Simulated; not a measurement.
## What other settings do to the phonons of TlSe3F (built on the sites of a database entry of TlIO3)

Wanted: the effect of changed and faulty phonon settings on TlSe3F (built on the sites of a database entry of TlIO3).

Program: an electronic-structure code. Level of theory: DFT PBEsol, scalar-relativistic, plane waves, PAW. Results are calculated unless marked as measured.

The structure was built from a prototype and need not be the compound's stable phase.

### Step 1. Starting point

The structure is trigonal, space group R3m (No. 160). Conventional cell: a = 6.857 Å, b = 6.857 Å, c = 8.884 Å, α = 90.00°, β = 90.00°, γ = 120.00°. Nearest to Tl lie 1 F at 2.39 Å. Nearest to F lie 1 Tl at 2.39 Å. Nearest to Se lie 2 Se at 2.41 Å. Farther neighbours and most contacts between anions are not listed.

### Step 2. Linear response at the zone centre

The cell comes from relaxations at this level that are not shown. The zone centre comes first: it holds the modes that light can see, as far as symmetry allows. The response to a homogeneous field gives the Born charges and the dielectric tensor.

input.yaml

```yaml
crystal:
  lattice:
    - [3.4285232222, 1.9794570636, 2.961194869]
    - [-3.4285232222, 1.9794570636, 2.961194869]
    - [0.0, -3.9589193521, 2.9611913764]
  atoms:
    - { symbol: Tl, position: [-0.104526883, -0.104526883, -0.104526883] }
    - { symbol: F, position: [0.6268922782, 0.6268922782, 0.6268922782] }
    - { symbol: Se, position: [1.0372437745, 0.3890454202, 0.3890454202] }
    - { symbol: Se, position: [0.3890454202, 1.0372437745, 0.3890454202] }
    - { symbol: Se, position: [0.3890454202, 0.3890454202, 1.0372437745] }
kpoints:
  mp_grid: { grid: [6, 6, 6] }
hamiltonian:
  xc: pbesol
scf:
  occupations: { method: fixed }
output:
  eigenvalues: true
phonons:
  method: dfpt
  dielectric: true
  rigid_motions: translations
```

On the command line:

```bash
> dft run input.yaml --threads 8 --pin off --max-ram 14336MiB --backend cpu --events-out ev --progress --plain --runs-dir out
```

Numbers of over 12 decimals in the logs are rounded to 6 here.

The program printed:

```text
Engine: dft, x86_64-unknown-linux-gnu
Pseudopotentials: kind: paw
Pseudopotential: Tl, paw, valence charge 13, recommended cutoff 420 eV (normal), Tl.paw
Pseudopotential: F, paw, valence charge 7, recommended cutoff 420 eV (normal), F.paw
Pseudopotential: Se, paw, valence charge 16, recommended cutoff 420 eV (normal), Se.paw
Functional definition: PBEsol
  exchange = pbesol_x
  correlation = pbesol_c
Crystal: 5 atoms, lattice volume = 120.579 Å³
Basis set: ecut = 420 eV, 2361 PW (Γ), exchange–correlation on 72×72×72 points (8 copies of the dense FFT grid, shifted against one another)
Bands: 41, of which v1, the nominal top of the filled ones, is band 34 counted from 1 (33 counted from 0)
Symmetry: 6 space group operations
k-points: 112 of 216 (irreducible under 1 space group operation, time reversal used)
Non-local potential: Tl, projectors of the file, l = 0: 2, l = 1: 2, l = 2: 2, l = 3: 1
Non-local potential: F, projectors of the file, l = 0: 2, l = 1: 2, l = 2: 1
Non-local potential: Se, projectors of the file, l = 0: 2, l = 1: 2, l = 2: 3, l = 3: 1
PAW form: soft (Blöchl's): semilocal exchange-correlation on the pseudo side does not see the compensation charge
PAW frozen core: Tl, regenerated for the run's functional, and the local potential with it (the file was generated under x = pbe(κ = 0.804, μ = 0.219515), c = pbe(β = 0.066725))
PAW frozen core: F, regenerated for the run's functional, and the local potential with it (the file was generated under x = pbe(κ = 0.804, μ = 0.219515), c = pbe(β = 0.066725))
PAW frozen core: Se, regenerated for the run's functional, and the local potential with it (the file was generated under x = pbe(κ = 0.804, μ = 0.219515), c = pbe(β = 0.066725))
PAW one-centre angular grid: Tl, 590 points (default); XC on 64 Gauss nodes
PAW one-centre angular grid: F, 110 points (default); XC on 64 Gauss nodes
PAW one-centre angular grid: Se, 590 points (default); XC on 64 Gauss nodes
Initial density: superposition of atomic densities (neutral atoms: chi_scale 0, normalization atom), corrected by the library's trained network
Initial wavefunctions: pseudopotential atomic-orbital guess
Functional: x = pbesol(κ = 0.804, μ = 0.123457), c = pbesol(β = 0.046)
SCF iter   1: F=—  HF=-28367.598324 eV  |F-HF|=—  |Δ(HF+E_count)|=         —  Δρ=1.22e-2  dr2=1.63e-1  ethr=1.77e-3  ⟨swp⟩=5.0  Hψ=15779  notcnv=0  defer=530
preconditioner: auto → Resta (q_TF=auto, 2.480 Å⁻¹)  ε∞=4.7  [insulator: Δε(μ)=0.363 eV  Ē_g=10.566 eV  n_scr=26 (ndim 8)  ℏωp=20.3 eV  f_vac=0.039  ε∞_Penn≈4.7]
SCF iter   2: F=—  HF=-28367.568285 eV  |F-HF|=—  |Δ(HF+E_count)|=   3.00e-2  Δρ=6.43e-3  dr2=3.43e-2  ethr=2.39e-4  ⟨swp⟩=2.0  Hψ=7862  notcnv=0  defer=538
SCF iter   3: F=—  HF=-28367.561828 eV  |F-HF|=—  |Δ(HF+E_count)|=   6.46e-3  Δρ=2.10e-3  dr2=7.19e-3  ethr=5.05e-5  ⟨swp⟩=2.0  Hψ=6848  notcnv=0  defer=544
SCF iter   4: F=—  HF=-28367.560308 eV  |F-HF|=—  |Δ(HF+E_count)|=   1.52e-3  Δρ=4.68e-4  dr2=4.57e-4  ethr=1.06e-5  ⟨swp⟩=2.0  Hψ=6727  notcnv=0  defer=553
SCF iter   5: F=—  HF=-28367.560328 eV  |F-HF|=—  |Δ(HF+E_count)|=   2.05e-5  Δρ=1.42e-4  dr2=2.60e-5  ethr=6.72e-7  ⟨swp⟩=2.2  Hψ=8266  notcnv=0  defer=506
SCF iter   6: F=—  HF=-28367.560337 eV  |F-HF|=—  |Δ(HF+E_count)|=   8.51e-6  Δρ=4.54e-5  dr2=2.15e-6  ethr=3.82e-8  ⟨swp⟩=2.0  Hψ=8288  notcnv=0  defer=112
SCF iter   7: F=—  HF=-28367.560337 eV  |F-HF|=—  |Δ(HF+E_count)|=   2.06e-7  Δρ=1.01e-5  dr2=1.04e-7  ethr=3.15e-9  ⟨swp⟩=2.0  Hψ=8288  notcnv=0  defer=112
SCF iter   8: F=—  HF=-28367.560337 eV  |F-HF|=—  |Δ(HF+E_count)|=   1.19e-7  Δρ=2.23e-6  dr2=6.12e-9  ethr=1.53e-10  ⟨swp⟩=2.0  Hψ=6406  notcnv=0  defer=112
SCF iter   9: F=—  HF=-28367.560337 eV  |F-HF|=—  |Δ(HF+E_count)|=   5.94e-9  Δρ=5.08e-7  dr2=4.22e-10  ethr=9.00e-12  ⟨swp⟩=2.0  Hψ=6456  notcnv=0  defer=112
SCF iter  10: F=-28367.560337 eV  HF=-28367.560337 eV  |F-HF|=1.09e-11  |Δ(HF+E_count)|=  2.07e-10  Δρ=1.39e-7  dr2=2.97e-11  ethr=1.00e-12  ⟨swp⟩=11.9  Hψ=26686  notcnv=0
SCF 1 converged in 10 iterations: F = -28367.560337 eV  dr2 = 2.97e-11
  greatest PAW one-centre occupation: 1.000 electrons in one spin orbital (limit 2), on the Se atom at site 3 (counted from 0), in its partial waves of l = 2
NSCF: frozen V_eff on 30 k-points
DFPT response loops at Γ: preconditioner auto → Resta (q_TF=auto, 2.480 Å⁻¹)  ε∞=14.7 (no band partly filled); β = 1.00, the filter's whole step (`scf.mixing.beta` (0.50) is not read by the response loops at its default; to damp them type it under 1.00, their step now; it binds the ground state too); Broyden in place of MSR1
── the response to a field inside a basis, on 10×10×10 k-points: an SCF that follows is theirs, and a resumed run solves both again ──
Bands: 35, of which v1, the nominal top of the filled ones, is band 34 counted from 1 (33 counted from 0)
k-points: 110 of 1000 (time reversal used)
Initial density: handed on by an earlier stage of this run
Initial wavefunctions: pseudopotential atomic-orbital guess (no wavefunctions were taken with the density)
Eigensolver: Dense (110 Hₖ)
SCF iter   1: F=—  HF=-28367.529812 eV  |F-HF|=—  |Δ(HF+E_count)|=         —  Δρ=2.63e-4  dr2=2.32e-5  ethr=1.00e-1
preconditioner: auto → Resta (q_TF=auto, 2.480 Å⁻¹)  ε∞=7.9  [insulator: Δε(μ)=0.338 eV  Ē_g=7.714 eV  n_scr=26 (ndim 8)  ℏωp=20.3 eV  f_vac=0.032  ε∞_Penn≈7.9]
SCF iter   2: F=—  HF=-28367.529815 eV  |F-HF|=—  |Δ(HF+E_count)|=   3.05e-6  Δρ=1.01e-4  dr2=1.04e-5  ethr=3.41e-8
SCF iter   3: F=—  HF=-28367.529816 eV  |F-HF|=—  |Δ(HF+E_count)|=   9.61e-7  Δρ=6.10e-5  dr2=1.66e-6  ethr=1.53e-8
SCF iter   4: F=—  HF=-28367.529817 eV  |F-HF|=—  |Δ(HF+E_count)|=   9.99e-7  Δρ=1.92e-5  dr2=2.29e-7  ethr=2.44e-9
SCF iter   5: F=-28367.529817 eV  HF=-28367.529817 eV  |F-HF|=1.58e-9  |Δ(HF+E_count)|=   1.22e-7  Δρ=3.71e-6  dr2=1.37e-8  ethr=3.37e-10
SCF 1 converged in 5 iterations: F = -28367.529817 eV  dr2 = 1.37e-8
DFPT response loops at Γ: preconditioner auto → Resta (q_TF=auto, 2.480 Å⁻¹)  ε∞=13.3 (no band partly filled); β = 1.00, the filter's whole step (`scf.mixing.beta` (0.50) is not read by the response loops at its default; to damp them type it under 1.00, their step now; it binds the ground state too); Broyden in place of MSR1
WARN: field response: ε∞ stands inside a basis, on 10×10×10 points; the force constants stand on the 6×6×6 k-mesh, whose period is 11.12 times the interband length at k = (0.0000, -0.5000, -0.5000), direct gap 0.558 eV, under 14: take them and everything formed from them as unconverged, and compare with a denser kpoints.mp_grid
SCF converged after 10 iterations
Free energy (F): -28367.560337 eV
Harris-Foulkes:  -28367.560337 eV  (|F-HF|=1.09e-11)
Internal energy: -28367.560337 eV  (E = F + TS)
E sigma→0 (E₀):  -28367.560337 eV
Fermi energy:    7.250295 eV
--- Per-component energies (eV) ---
  E_band       = -1259.093947
  E_kinetic    = 888.042585
  E_local      = -9302.268691  (includes V_loc(G=0)·N_el)
  E_nonlocal   = -1379.939394
  E_hartree    = 4378.509808
  E_xc         = -614.933340
  E_vxc        = -534.212371  (∫ρ·V_xc dr)
  E_paw        = -15814.930520  (= ΣΔE_a)
  E_vpaw       = 312.263978  (= ΣTr[D̂ρ^β])
  E_aug_tail   = 0.000262  (compensation charges beyond the density's cutoff)
  E_ewald      = -6525.147107
  E_core_change = 3.106059  (= ΣΔE_core)
  E_smearing   = -0.000000  (= −TS)
  E_closure    = 0.000000  (closes the sum)
  Σ components = -28367.560337   (vs F -28367.560337, Δ=0.00e0)
--- Band table (eV; the first three rows and the last of 112) ---
  k-point 0: bands = [... 30 lower, 4.1261, 5.1715, 5.9349, 5.9349, 7.6674, 9.1724, 9.1724, 12.3355, ... 3 higher]
  k-point 1: bands = [... 30 lower, 4.4810, 5.1154, 5.7807, 6.1211, 7.6631, 9.2238, 9.2249, 11.5861, ... 3 higher]
  k-point 2: bands = [... 30 lower, 4.6363, 5.2491, 5.5542, 6.4898, 7.5838, 9.2457, 9.3023, 10.6822, ... 3 higher]
  k-point 111: bands = [... 30 lower, 4.3802, 4.9185, 7.2503, 7.2503, 8.7328, 9.3882, 9.3882, 11.5890, ... 3 higher]
--- Phonons (Γ-DFPT): 6 representative perturbations + reference, on 112 of 216 k-points (Σ response iterations 21) ---
  k mesh reduced under 1 symmetry operation, with k and −k counted as one. Each operation leaves every solved perturbation unchanged. A smaller set is not considered because the run solves the response to a homogeneous field
  ASR residual: 8.456e-5 → 0.000e0 eV/Å²; symmetrization residual: 2.737e-4 eV/Å²
  ASR residual per site (eV/Å²): 8.46e-5 8.30e-6 2.93e-5 2.93e-5 2.93e-5
  Γ frequencies (cm⁻¹): 0.00 0.00 0.00 18.89 18.89 42.15 45.59 45.88 45.88 96.23 96.23 194.34 194.34 237.27 296.58
  ε∞ (high-frequency dielectric tensor):
       13.047474     0.000000     0.000000
        0.000000    13.047474    -0.000003
        0.000000    -0.000003    17.501135
  ε⁰ (static dielectric tensor: ions relaxed, cell fixed):
      163.192943     0.000000     0.000000
        0.000000   163.192943     0.000080
        0.000000     0.000080    27.580654
  ε⁰ − ε∞ (ionic part):
      150.145470     0.000000     0.000000
        0.000000   150.145470     0.000082
        0.000000     0.000082    10.079519
  softest optical mode at Γ: 18.89 cm⁻¹; the repairs (sum rule, projections) moved no ω² at Γ by more than (7.67 cm⁻¹)²
  Born effective charges Z* (e; rows j = field, columns β = displacement):
    site 0:
         1.71951   -0.00000    0.00000
         0.00000    1.71951   -0.00000
        -0.00000   -0.00000    3.52855
    site 1:
        -2.41006    0.00000   -0.00000
         0.00000   -2.41006   -0.00000
        -0.00000   -0.00000   -1.92322
    site 2:
         0.84450    1.06402    0.81668
         1.06402   -0.38413    0.47151
         1.89435    1.09370   -0.53511
    site 3:
         0.84450   -1.06402   -0.81668
        -1.06402   -0.38413    0.47151
        -1.89435    1.09370   -0.53511
    site 4:
        -0.99845   -0.00000    0.00000
        -0.00000    1.45882   -0.94302
        -0.00000   -2.18740   -0.53511
  Z* charge neutrality: 7.132e-3 e pre-enforcement
  solved inside a basis spanned on kpoints, on 10×10×10 k-points, its susceptibility summed on 12×12×12: ε∞ is read to err by 7.9e-2, Z* by 2.6e-2 e (field_mesh: kpoints solves on kpoints); Z* is corrected for what the basis lacks
  optical modes at Γ without the LO–TO term, one row a degenerate level:
      ω (cm⁻¹)  modes    IR ((D/Å)²/amu)
         18.89      2             5.5667
         42.15      1             0.0000
         45.59      1             0.9364
         45.88      2             0.0010
         96.23      2            12.6618
        194.34      2             0.0632
        237.27      1             1.9452
        296.58      1             7.4599
  optical modes at Γ + LO–TO along q̂ = [1.0000, 0.0000, 0.0000]:
      ω (cm⁻¹)  modes    IR ((D/Å)²/amu)
         18.89      1             2.7834
         42.15      1             0.0000
         45.43      1             0.3972
         45.59      1             0.9364
         45.88      1             0.0005
         46.00      1             0.1137
         96.23      1             6.3309
        140.96      1             8.5476
[...]
optical modes at Γ + LO–TO along q̂ = [0.0000, 1.0000, 0.0000]:
      ω (cm⁻¹)  modes    IR ((D/Å)²/amu)
[...]
194.34      1             0.0316
        194.53      1             0.0879
        237.27      1             1.9452
        296.58      1             7.4599
  optical modes at Γ + LO–TO along q̂ = [0.0000, 0.0000, 1.0000]:
      ω (cm⁻¹)  modes    IR ((D/Å)²/amu)
         18.89      2             5.5667
         42.15      1             0.0000
         45.88      2             0.0010
         54.03      1             0.7382
         96.23      2            12.6618
        194.34      2             0.0632
        240.61      1             1.2637
        309.80      1             8.3395
```

Elapsed: 35 s, on 8 threads of AMD EPYC 9R45, shared host; peak memory 2.5 GiB; 4.1 min of CPU time.

Reading the cycles: dr2 is the Hartree energy of the density residual (eV), the measure of convergence; HF is the Harris–Foulkes estimate of the energy, which meets the free energy F at convergence.

Numbers from this step:

```
gap on the k-mesh                                       : 0.2787 eV
volume per atom                                         : 24.12 Å³
sum-rule residual before enforcement                    : 8.46e-5 eV/Å²
miss of the charge sum rule                             : 0.007132 e
estimated error of the dielectric tensor                : 0.07939
estimated error of the Born charges                     : 0.02632 e
point group                                             : 3m
highest optical mode at the zone centre (no LO-TO term) : 296.6 cm⁻¹
lowest optical zone-centre mode                         : 18.89 cm⁻¹
mean high-frequency dielectric constant                 : 14.53
largest Born charge (third of the trace)                : 2.323 e
mean static dielectric constant                         : 118.0
top of the zone-centre spectrum with the field          : 309.8 cm⁻¹
```

Without the LO-TO term. Patterns of degenerate modes are one choice out of their space. Modes at Γ, with each element's share of the kinetic energy:

| mode | frequency (cm⁻¹) | symmetry | Tl % | F % | Se % |
| --- | --- | --- | --- | --- | --- |
| 1 | 0.0 | acoustic | 44 | 4 | 51 |
| 2 | 0.0 | acoustic | 44 | 4 | 51 |
| 3 | 0.0 | acoustic | 44 | 4 | 51 |
| 4 | 18.9 | E | 10 | 45 | 45 |
| 5 | 18.9 | E | 10 | 45 | 45 |
| 6 | 42.1 | A2 | 0 | 0 | 100 |
| 7 | 45.6 | A1 | 51 | 1 | 48 |
| 8 | 45.9 | E | 45 | 1 | 53 |
| 9 | 45.9 | E | 45 | 1 | 53 |
| 10 | 96.2 | E | 0 | 40 | 60 |
| 11 | 96.2 | E | 0 | 40 | 60 |
| 12 | 194.3 | E | 0 | 9 | 91 |
| 13 | 194.3 | E | 0 | 9 | 91 |
| 14 | 237.3 | A1 | 4 | 83 | 13 |
| 15 | 296.6 | A1 | 1 | 12 | 88 |

Displacements in mode 4 (18.9 cm⁻¹), the largest set to 1:
```
Tl1 -0.15 -0.12  0.00
F2   1.00  0.83  0.00
Se3 -0.01  0.02  0.50
Se4  0.06  0.10 -0.17
Se5  0.09  0.00 -0.32
```

Displacements in mode 6 (42.1 cm⁻¹), the largest set to 1:
```
Tl1  0.00  0.00  0.00
F2   0.00  0.00  0.00
Se3 -0.50  0.87  0.00
Se4 -0.50 -0.87  0.00
Se5  1.00  0.00  0.00
```

Before it was imposed, the acoustic sum rule was missed by 8.5e-5 eV/Å² and the charge sum rule by 0.0071 e. Small misses are needed for a sound result but don't prove that mesh and cutoff are converged. The lowest optical mode is real, 18.9 cm⁻¹.

The log warns of the k mesh: “the force constants stand on the 6×6×6 k-mesh, whose period is 11.12 times the interband length at k = (0.0000, -0.5000, -0.5000), direct gap 0.558 eV, under 14: take them and everything formed from them as unconverged”.

(Continued in part 2 of 3.)

[Logs are printed without paths, hosts, clocks, repeated set-up lines and the standing remarks that a program may print on its own settings, such as how far it seeks lower states.]

[Hosts, paths, dates, database ids (printed as entryN), source tags and the programs' standing remarks are cut or masked in the printed files.]
